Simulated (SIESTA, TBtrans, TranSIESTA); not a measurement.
# Os chain with one bond drawn out by 0.3 Å: electron transport, first of a series, part 2 of 2

How does the conductance change along a series of junctions, the first being Os chain with one bond drawn out by 0.3 Å? The current runs along the third cell vector; the first and last atoms are layers of the leads.

SIESTA 5.4.2, TranSIESTA 5.4.2 and TBtrans 5.4.2; LDA, numerical atomic orbitals (SZP), PseudoDojo norm-conserving files converted to PSML; Green functions with half-infinite leads (the session's first sound run).

So far, transmission at the Fermi level: step 4 (transmission at zero bias, case stretch 0.3 Å) 5.31; step 6 (bias 0.5 V) 4.59; step 8 (another cell, case stretch 0.7 Å) 2.80.

### Step 10. Transmission and current under bias, case stretch 0.7 Å, bias 0.5 V

This step: LDA, numerical atomic orbitals (SZP), PseudoDojo norm-conserving files converted to PSML; open system by non-equilibrium Green functions (TBtrans 5.4.2).

Input file TBT.fdf:

```
TS.Voltage 0.5 eV
%block TBT.k
  1 0 0 0.0
  0 1 0 0.0
  0 0 1 0.0
%endblock TBT.k
%block TBT.Contour.line
  from -2.0125 eV to 2.0125 eV
  delta 0.025 eV
  method mid-rule
%endblock TBT.Contour.line
TBT.T.Bulk true
TBT.DOS.Gf true
TBT.T.Eig 3
TBT.Elecs.Eta 0.0001 eV
TBT.DOS.A true
TBT.Current.Orb true
%include DEV.fdf
```

Run with:

```console
$ OMP_NUM_THREADS=1 mpirun -n 4 tbtrans TBT.fdf > s1.tbt0.5.out
```

The job ended after 1.3 s (4 MPI ranks of Arm Neoverse V2, shared host; peak memory 0.19 GiB).

The current is 92.4 μA for both spins, so I/V is 2.39 G0. TBtrans prints one spin, half of that. By hand: Landauer's sum over the window from -0.25 to 0.25 eV: T at five even points is 2.31, 2.43, 2.47, 2.39, 2.21, Simpson's rule gives a mean of 2.40, and I ≈ 77.48 µS × 2.40 × 0.5 V = 92.9 μA, with sharp Fermi edges.

### Step 11. Transmission at zero bias, case stretch 1.2 Å

Changed here: stretch 1.2 Å. The self-consistent run for this step, of the same form as before, is left out; it ended after 33 cycles with 0.032 electron out of balance.

TBT.fdf: that of step 10 with these lines changed.

```diff
@@ -1,2 +1,2 @@
-TS.Voltage 0.5 eV
+TS.Voltage 0 eV
 %block TBT.k
```

Run with:

```console
$ OMP_NUM_THREADS=1 mpirun -n 4 tbtrans TBT.fdf > s2.tbt0.out
```

Elapsed: 1.3 s, on 4 MPI ranks; peak memory 0.19 GiB.

The conductance is 1.15 G0, 0.22 times that of the case stretch 0.3 Å. The largest eigenchannels at the Fermi level pass 0.89, 0.095 and 0.095; of T(E_F) = 1.15, 0.071 runs in channels that were not listed.

### Step 12. Self-consistent junction under bias, case stretch 1.2 Å, bias 0.5 V

This step: LDA, numerical atomic orbitals (SZP), PseudoDojo norm-conserving files converted to PSML; open system by non-equilibrium Green functions (TranSIESTA 5.4.2).

Input file DEV.fdf:

```
SystemLabel DEV
NumberOfAtoms 12
NumberOfSpecies 1
%block ChemicalSpeciesLabel
  1 76 Os
%endblock ChemicalSpeciesLabel
LatticeConstant 1.0 Ang
%block LatticeVectors
  9.000000 0.000000 0.000000
  0.000000 9.000000 0.000000
  0.000000 0.000000 28.560000
%endblock LatticeVectors
AtomicCoordinatesFormat Ang
%block AtomicCoordinatesAndAtomicSpecies
  4.500000 4.500000 1.140000 1
  4.500000 4.500000 3.420000 1
  4.500000 4.500000 5.700000 1
  4.500000 4.500000 7.980000 1
  4.500000 4.500000 10.260000 1
  4.500000 4.500000 12.540000 1
  4.500000 4.500000 16.020000 1
  4.500000 4.500000 18.300000 1
  4.500000 4.500000 20.580000 1
  4.500000 4.500000 22.860000 1
  4.500000 4.500000 25.140000 1
  4.500000 4.500000 27.420000 1
%endblock AtomicCoordinatesAndAtomicSpecies
XC.Functional LDA
XC.Authors PW92
PAO.BasisSize SZP
PAO.EnergyShift 0.01 Ry
PAO.SplitNorm 0.15
Mesh.Cutoff 300 Ry
ElectronicTemperature 300 K
Spin non-polarized
MaxSCFIterations 120
SCF.MustConverge true
SCF.DM.Tolerance 0.002
SCF.H.Tolerance 0.03 eV
TS.SCF.DM.Tolerance 0.0001
TS.SCF.H.Tolerance 3.675e-04 Ry
SCF.Mixer.Method Pulay
SCF.Mixer.Weight 0.1
SCF.Mixer.History 4
WriteMullikenPop 1
%block kgrid.MonkhorstPack
  1 0 0 0.0
  0 1 0 0.0
  0 0 6 0.0
%endblock kgrid.MonkhorstPack
%block TS.Elecs
  Left
  Right
%endblock TS.Elecs
%block TS.Elec.Left
  HS ELEC.TSHS
  DM-init bulk
  chemical-potential Left
  semi-inf-direction -A3
  electrode-position 1
  bulk true
  Eta 0.0001 eV
  Out-of-core true
  tbt.Out-of-core false
%endblock TS.Elec.Left
%block TS.Elec.Right
  HS ELEC.TSHS
  DM-init bulk
  chemical-potential Right
  semi-inf-direction +A3
  electrode-position end -1
  bulk true
  Eta 0.0001 eV
  Out-of-core true
  tbt.Out-of-core false
%endblock TS.Elec.Right
%block TS.ChemPots
  Left
  Right
%endblock TS.ChemPots
%block TS.ChemPot.Left
  mu V/2
  contour.eq
    begin
      C-Left
      T-Left
    end
%endblock TS.ChemPot.Left
%block TS.Contour.C-Left
  part circle
  from -110.0 eV + V/2 to -10 kT + V/2
  points 40
  method g-legendre
%endblock TS.Contour.C-Left
%block TS.Contour.T-Left
  part tail
  from prev to inf
  points 10
  method g-fermi
%endblock TS.Contour.T-Left
%block TS.ChemPot.Right
  mu -V/2
  contour.eq
    begin
      C-Right
      T-Right
    end
%endblock TS.ChemPot.Right
%block TS.Contour.C-Right
  part circle
  from -110.0 eV - V/2 to -10 kT - V/2
  points 40
  method g-legendre
%endblock TS.Contour.C-Right
%block TS.Contour.T-Right
  part tail
  from prev to inf
  points 10
  method g-fermi
%endblock TS.Contour.T-Right
TS.Elecs.Neglect.Principal true
TS.Contours.Eq.Pole 2.5 eV
%block TS.Contours.nEq
  neq
%endblock TS.Contours.nEq
%block TS.Contour.nEq.neq
  part line
  from -|V|/2 - 5 kT to |V|/2 + 5 kT
  delta 0.02 eV
  method mid-rule
%endblock TS.Contour.nEq.neq
SaveElectrostaticPotential true
DM.UseSaveDM true
SolutionMethod transiesta
TS.Voltage 0.5 eV
TS.SCF.dQ.Converge false
TS.Contours.nEq.Eta 0.005 eV
```

Run with:

```console
$ OMP_NUM_THREADS=1 mpirun -n 4 siesta DEV.fdf > s2.scf0.5.out
```

It took 18 s on 4 MPI ranks; peak memory 0.97 GiB.

The open region is not held to a fixed charge; it ends 0.032 electron over neutrality, which can shift levels.

### Step 13. Transmission and current under bias, case stretch 1.2 Å, bias 0.5 V

This step: LDA, numerical atomic orbitals (SZP), PseudoDojo norm-conserving files converted to PSML; open system by non-equilibrium Green functions (TBtrans 5.4.2).

TBT.fdf: that of step 11 with these lines changed.

```diff
@@ -1,2 +1,2 @@
-TS.Voltage 0 eV
+TS.Voltage 0.5 eV
 %block TBT.k
```

Run with:

```console
$ OMP_NUM_THREADS=1 mpirun -n 4 tbtrans TBT.fdf > s2.tbt0.5.out
```

Run time: 1.3 s. Hardware: 4 MPI ranks; peak memory 0.2 GiB.

The current is 42.9 μA for both spins, so I/V is 1.11 G0. TBtrans prints one spin, half of that. By hand: Landauer's sum over the window from -0.25 to 0.25 eV: T at five even points is 1.07, 1.10, 1.11, 1.12, 1.13, Simpson's rule gives a mean of 1.11, and I ≈ 77.48 µS × 1.11 × 0.5 V = 43.0 μA, with sharp Fermi edges.

### Step 14. Transmission at zero bias, case stretch 1.8 Å

Changed here: stretch 1.8 Å. The self-consistent run for this step, of the same form as before, is left out; it ended after 36 cycles with 0.032 electron out of balance.

TBT.fdf: that of step 13 with these lines changed.

```diff
@@ -1,2 +1,2 @@
-TS.Voltage 0.5 eV
+TS.Voltage 0 eV
 %block TBT.k
```

Run with:

```console
$ OMP_NUM_THREADS=1 mpirun -n 4 tbtrans TBT.fdf > s3.tbt0.out
```

It took 1.3 s on 4 MPI ranks; peak memory 0.2 GiB.

The conductance is 0.586 G0, 0.11 times that of the case stretch 0.3 Å. The largest eigenchannels at the Fermi level pass 0.57, 0.0075 and 0.0075. By hand: Mott's formula S = −(π²k²T/3e) d ln T/dE has the factor 7.33 µV/K × eV at 300 K; T(−0.05 eV) = 0.5796 and T(+0.05 eV) = 0.5917 give a slope of 0.206 per eV and S ≈ -1.51 µV/K, against -1.51 from the full integral.

### Step 15. The open system under bias, case stretch 1.8 Å, bias 0.5 V

This step: LDA, numerical atomic orbitals (SZP), PseudoDojo norm-conserving files converted to PSML; open system by non-equilibrium Green functions (TranSIESTA 5.4.2).

DEV.fdf: that of step 12 with these lines changed.

```diff
@@ -10,3 +10,3 @@
   0.000000 9.000000 0.000000
-  0.000000 0.000000 28.560000
+  0.000000 0.000000 29.160000
 %endblock LatticeVectors
@@ -20,8 +20,8 @@
   4.500000 4.500000 12.540000 1
-  4.500000 4.500000 16.020000 1
-  4.500000 4.500000 18.300000 1
-  4.500000 4.500000 20.580000 1
-  4.500000 4.500000 22.860000 1
-  4.500000 4.500000 25.140000 1
-  4.500000 4.500000 27.420000 1
+  4.500000 4.500000 16.620000 1
+  4.500000 4.500000 18.900000 1
+  4.500000 4.500000 21.180000 1
+  4.500000 4.500000 23.460000 1
+  4.500000 4.500000 25.740000 1
+  4.500000 4.500000 28.020000 1
 %endblock AtomicCoordinatesAndAtomicSpecies
```

Run with:

```console
$ OMP_NUM_THREADS=1 mpirun -n 4 siesta DEV.fdf > s3.scf0.5.out
```

It took 21 s on 4 MPI ranks; peak memory 0.94 GiB.

The open region is not held to a fixed charge; it ends 0.031 electron over neutrality, which can shift levels.

### Step 16. Transmission and current under bias, case stretch 1.8 Å, bias 0.5 V

This step: LDA, numerical atomic orbitals (SZP), PseudoDojo norm-conserving files converted to PSML; open system by non-equilibrium Green functions (TBtrans 5.4.2).

TBT.fdf: that of step 14 with these lines changed.

```diff
@@ -1,2 +1,2 @@
-TS.Voltage 0 eV
+TS.Voltage 0.5 eV
 %block TBT.k
```

Run with:

```console
$ OMP_NUM_THREADS=1 mpirun -n 4 tbtrans TBT.fdf > s3.tbt0.5.out
```

Run time: 1.3 s. Hardware: 4 MPI ranks; peak memory 0.2 GiB.

The current is 22.6 μA for both spins, so I/V is 0.584 G0. TBtrans prints one spin, half of that. By hand: Landauer's sum over the window from -0.25 to 0.25 eV: T at five even points is 0.552, 0.569, 0.584, 0.599, 0.614, Simpson's rule gives a mean of 0.584, and I ≈ 77.48 µS × 0.584 × 0.5 V = 22.6 μA, with sharp Fermi edges.

### Step 17. T(E) at 0 V, case stretch 2.5 Å

Changed here: stretch 2.5 Å. The self-consistent run for this step, of the same form as before, is left out; it ended after 35 cycles with 0.030 electron out of balance.

TBT.fdf: that of step 16 with these lines changed.

```diff
@@ -1,2 +1,2 @@
-TS.Voltage 0.5 eV
+TS.Voltage 0 eV
 %block TBT.k
```

Run with:

```console
$ OMP_NUM_THREADS=1 mpirun -n 4 tbtrans TBT.fdf > s4.tbt0.out
```

Wall time 1.3 s (4 MPI ranks); peak memory 0.21 GiB.

The conductance is 0.173 G0, 0.033 times that of the case stretch 0.3 Å. At the Fermi level one eigenchannel carries it, with T = 0.17. The thermopower is negative, since T(E) rises through the Fermi level. By hand: Mott's formula S = −(π²k²T/3e) d ln T/dE has the factor 7.33 µV/K × eV at 300 K; T(−0.05 eV) = 0.1712 and T(+0.05 eV) = 0.1757 give a slope of 0.257 per eV and S ≈ -1.88 µV/K, against -1.89 from the full integral.

### Step 18. Self-consistent junction under bias, case stretch 2.5 Å, bias 0.5 V

This step: LDA, numerical atomic orbitals (SZP), PseudoDojo norm-conserving files converted to PSML; open system by non-equilibrium Green functions (TranSIESTA 5.4.2).

DEV.fdf: that of step 15 with these lines changed.

```diff
@@ -10,3 +10,3 @@
   0.000000 9.000000 0.000000
-  0.000000 0.000000 29.160000
+  0.000000 0.000000 29.860000
 %endblock LatticeVectors
@@ -20,8 +20,8 @@
   4.500000 4.500000 12.540000 1
-  4.500000 4.500000 16.620000 1
-  4.500000 4.500000 18.900000 1
-  4.500000 4.500000 21.180000 1
-  4.500000 4.500000 23.460000 1
-  4.500000 4.500000 25.740000 1
-  4.500000 4.500000 28.020000 1
+  4.500000 4.500000 17.320000 1
+  4.500000 4.500000 19.600000 1
+  4.500000 4.500000 21.880000 1
+  4.500000 4.500000 24.160000 1
+  4.500000 4.500000 26.440000 1
+  4.500000 4.500000 28.720000 1
 %endblock AtomicCoordinatesAndAtomicSpecies
```

Run with:

```console
$ OMP_NUM_THREADS=1 mpirun -n 4 siesta DEV.fdf > s4.scf0.5.out
```

Wall time 18 s (4 MPI ranks); peak memory 1 GiB.

The open region is not held to a fixed charge; it ends 0.029 electron over neutrality, which is small.

### Step 19. Transmission and current under bias, case stretch 2.5 Å, bias 0.5 V

This step: LDA, numerical atomic orbitals (SZP), PseudoDojo norm-conserving files converted to PSML; open system by non-equilibrium Green functions (TBtrans 5.4.2).

TBT.fdf: that of step 17 with these lines changed.

```diff
@@ -1,2 +1,2 @@
-TS.Voltage 0 eV
+TS.Voltage 0.5 eV
 %block TBT.k
```

Run with:

```console
$ OMP_NUM_THREADS=1 mpirun -n 4 tbtrans TBT.fdf > s4.tbt0.5.out
```

It took 1.3 s on 4 MPI ranks; peak memory 0.21 GiB.

The current is 6.66 μA for both spins, so I/V is 0.172 G0. TBtrans prints one spin, half of that. By hand: Landauer's sum over the window from -0.25 to 0.25 eV: T at five even points is 0.159, 0.166, 0.172, 0.178, 0.183, Simpson's rule gives a mean of 0.172, and I ≈ 77.48 µS × 0.172 × 0.5 V = 6.66 μA, with sharp Fermi edges.

### Step 20. Transmission at zero bias, case stretch 3.2 Å

Changed here: stretch 3.2 Å. The self-consistent run for this step, of the same form as before, is left out; it ended after 35 cycles with 0.028 electron out of balance.

TBT.fdf: that of step 19 with these lines changed.

```diff
@@ -1,2 +1,2 @@
-TS.Voltage 0.5 eV
+TS.Voltage 0 eV
 %block TBT.k
```

Run with:

```console
$ OMP_NUM_THREADS=1 mpirun -n 4 tbtrans TBT.fdf > s5.tbt0.out
```

It took 1.3 s on 4 MPI ranks; peak memory 0.21 GiB.

The conductance is 0.0229 G0, 0.0043 times that of the case stretch 0.3 Å. At the Fermi level one eigenchannel carries it, with T = 0.023. The thermopower is negative, since T(E) rises through the Fermi level.

### Step 21. Comparing the runs

The runs compared:

```csv
case,conductance (G₀),thermopower (μV/K)
stretch 0.3 Å,5.301,-0.8565
stretch 0.7 Å,2.784,-2.054
stretch 1.2 Å,1.149,-1.234
stretch 1.8 Å,0.5856,-1.509
stretch 2.5 Å,0.1735,-1.888
stretch 3.2 Å,0.02293,-1.147
```

The runs together. The transmission by energy, zero at the Fermi level:

| energy (eV) | stretch 0.3 Å | stretch 0.7 Å | stretch 1.2 Å | stretch 1.8 Å | stretch 2.5 Å | stretch 3.2 Å |
| --- | --- | --- | --- | --- | --- | --- |
| -2.000 | 2.57 | 1.24 | 0.659 | 0.221 | 0.0385 | 0.00313 |
| -1.800 | 2.75 | 1.33 | 0.713 | 0.261 | 0.0505 | 0.00467 |
| -1.600 | 2.90 | 1.42 | 0.762 | 0.301 | 0.0629 | 0.00635 |
| -1.400 | 3.03 | 1.51 | 0.811 | 0.341 | 0.0763 | 0.00826 |
| -1.200 | 3.44 | 1.67 | 0.863 | 0.382 | 0.0908 | 0.0104 |
| -1.000 | 3.68 | 1.76 | 0.908 | 0.423 | 0.106 | 0.0128 |
| -0.800 | 3.88 | 1.87 | 0.953 | 0.462 | 0.122 | 0.0154 |
| -0.600 | 4.17 | 2.00 | 0.997 | 0.498 | 0.137 | 0.0179 |
| -0.400 | 4.57 | 2.17 | 1.04 | 0.531 | 0.151 | 0.0201 |
| -0.200 | 5.03 | 2.45 | 1.09 | 0.560 | 0.164 | 0.0219 |
| 0.000 | 5.31 | 2.80 | 1.15 | 0.586 | 0.174 | 0.0229 |
| 0.050 | 5.33 | 2.83 | 1.16 | 0.592 | 0.176 | 0.0231 |
| 0.075 | 5.33 | 2.82 | 1.16 | 0.595 | 0.177 | 0.0232 |
| 0.200 | 5.21 | 2.57 | 1.15 | 0.608 | 0.182 | 0.0233 |
| 0.400 | 3.98 | 2.25 | 1.16 | 0.630 | 0.188 | 0.0232 |
| 0.600 | 3.57 | 2.22 | 1.18 | 0.654 | 0.195 | 0.0227 |
| 0.800 | 3.52 | 2.20 | 1.21 | 0.679 | 0.202 | 0.0221 |
| 1.000 | 3.42 | 2.17 | 1.23 | 0.706 | 0.209 | 0.0215 |
| 1.200 | 3.23 | 2.14 | 1.26 | 0.731 | 0.216 | 0.0206 |
| 1.400 | 2.82 | 2.12 | 1.28 | 0.736 | 0.204 | 0.0163 |
| 1.600 | 2.82 | 2.15 | 1.33 | 0.811 | 0.250 | 0.0213 |
| 1.800 | 2.83 | 2.19 | 1.37 | 0.874 | 0.296 | 0.0268 |
| 2.000 | 2.84 | 2.24 | 1.41 | 0.931 | 0.345 | 0.0333 |

### Step 22. Self-consistent junction under bias, case stretch 3.2 Å, bias 0.5 V

This step: LDA, numerical atomic orbitals (SZP), PseudoDojo norm-conserving files converted to PSML; open system by non-equilibrium Green functions (TranSIESTA 5.4.2).

DEV.fdf: that of step 18 with these lines changed.

```diff
@@ -10,3 +10,3 @@
   0.000000 9.000000 0.000000
-  0.000000 0.000000 29.860000
+  0.000000 0.000000 30.560000
 %endblock LatticeVectors
@@ -20,8 +20,8 @@
   4.500000 4.500000 12.540000 1
-  4.500000 4.500000 17.320000 1
-  4.500000 4.500000 19.600000 1
-  4.500000 4.500000 21.880000 1
-  4.500000 4.500000 24.160000 1
-  4.500000 4.500000 26.440000 1
-  4.500000 4.500000 28.720000 1
+  4.500000 4.500000 18.020000 1
+  4.500000 4.500000 20.300000 1
+  4.500000 4.500000 22.580000 1
+  4.500000 4.500000 24.860000 1
+  4.500000 4.500000 27.140000 1
+  4.500000 4.500000 29.420000 1
 %endblock AtomicCoordinatesAndAtomicSpecies
@@ -48,3 +48,3 @@
   0 1 0 0.0
-  0 0 6 0.0
+  0 0 5 0.0
 %endblock kgrid.MonkhorstPack
```

Run with:

```console
$ OMP_NUM_THREADS=1 mpirun -n 4 siesta DEV.fdf > s5.scf0.5.out
```

Wall time 15 s (4 MPI ranks); peak memory 0.96 GiB.

The open region is not held to a fixed charge; it ends 0.028 electron over neutrality, which is small.

### Step 23. Transmission and current under bias, case stretch 3.2 Å, bias 0.5 V

This step: LDA, numerical atomic orbitals (SZP), PseudoDojo norm-conserving files converted to PSML; open system by non-equilibrium Green functions (TBtrans 5.4.2).

TBT.fdf: that of step 20 with these lines changed.

```diff
@@ -1,2 +1,2 @@
-TS.Voltage 0 eV
+TS.Voltage 0.5 eV
 %block TBT.k
```

Run with:

```console
$ OMP_NUM_THREADS=1 mpirun -n 4 tbtrans TBT.fdf > s5.tbt0.5.out
```

The job ended after 1.3 s (4 MPI ranks; peak memory 0.22 GiB).

The current is 0.866 μA for both spins, so I/V is 0.0224 G0. TBtrans prints one spin, half of that. By hand: Landauer's sum over the window from -0.25 to 0.25 eV: T at five even points is 0.0211, 0.0219, 0.0225, 0.0229, 0.0231, Simpson's rule gives a mean of 0.0224, and I ≈ 77.48 µS × 0.0224 × 0.5 V = 0.867 μA, with sharp Fermi edges.

### Step 24. The series

This step: conductance over a series of junctions (SIESTA post-processed).

The members are gathered to read the trend.

Table of conductance by stretch:

| stretch (Å) | conductance (G0 = 2e²/h, a cell) |
| --- | --- |
| 0.30 | 5.30 |
| 0.70 | 2.78 |
| 1.20 | 1.15 |
| 1.80 | 0.586 |
| 2.50 | 0.173 |
| 3.20 | 0.0229 |

Table of thermopower by stretch:

| stretch (Å) | thermopower (μV/K) |
| --- | --- |
| 0.30 | -0.856 |
| 0.70 | -2.05 |
| 1.20 | -1.23 |
| 1.80 | -1.51 |
| 2.50 | -1.89 |
| 3.20 | -1.15 |

### Step 25. Outcome

* conductance, stretch 0.3 Å: 5.30 G₀
* conductance, stretch 3.2 Å: 0.0229 G₀

**Reading.** The conductance goes from 5.30 to 0.0229 G0 as the stretch goes from 0.3 to 3.2 Å, falling at every step. In the case stretch 0.3 Å the junction passes 88 % of what the lead's channels allow, close to ballistic. The geometry stands as built, unrelaxed. No spin polarisation was allowed, although thin structures of Os can carry moments. The gap nears the reach of the confined orbitals, which cut the vacuum tails short, so tunnelling comes out too weak there. The leads are evenly spaced chains of single atoms, an idealisation: real ones can dimerise or buckle, and some carry moments. Spin-orbit coupling is left out. Of the session's 36 records, 14 are not shown: repeated electrode runs and relaxations, cycles of the same form as earlier ones, some side tests of settings, or summaries that rest on unsound runs.

[Logs are printed without paths, hosts, clocks, repeated set-up lines and the standing remarks that a program may print on its own settings, such as how far it seeks lower states.]

[Hosts, paths, dates, database ids (printed as entryN), source tags and the programs' standing remarks are cut or masked in the printed files.]
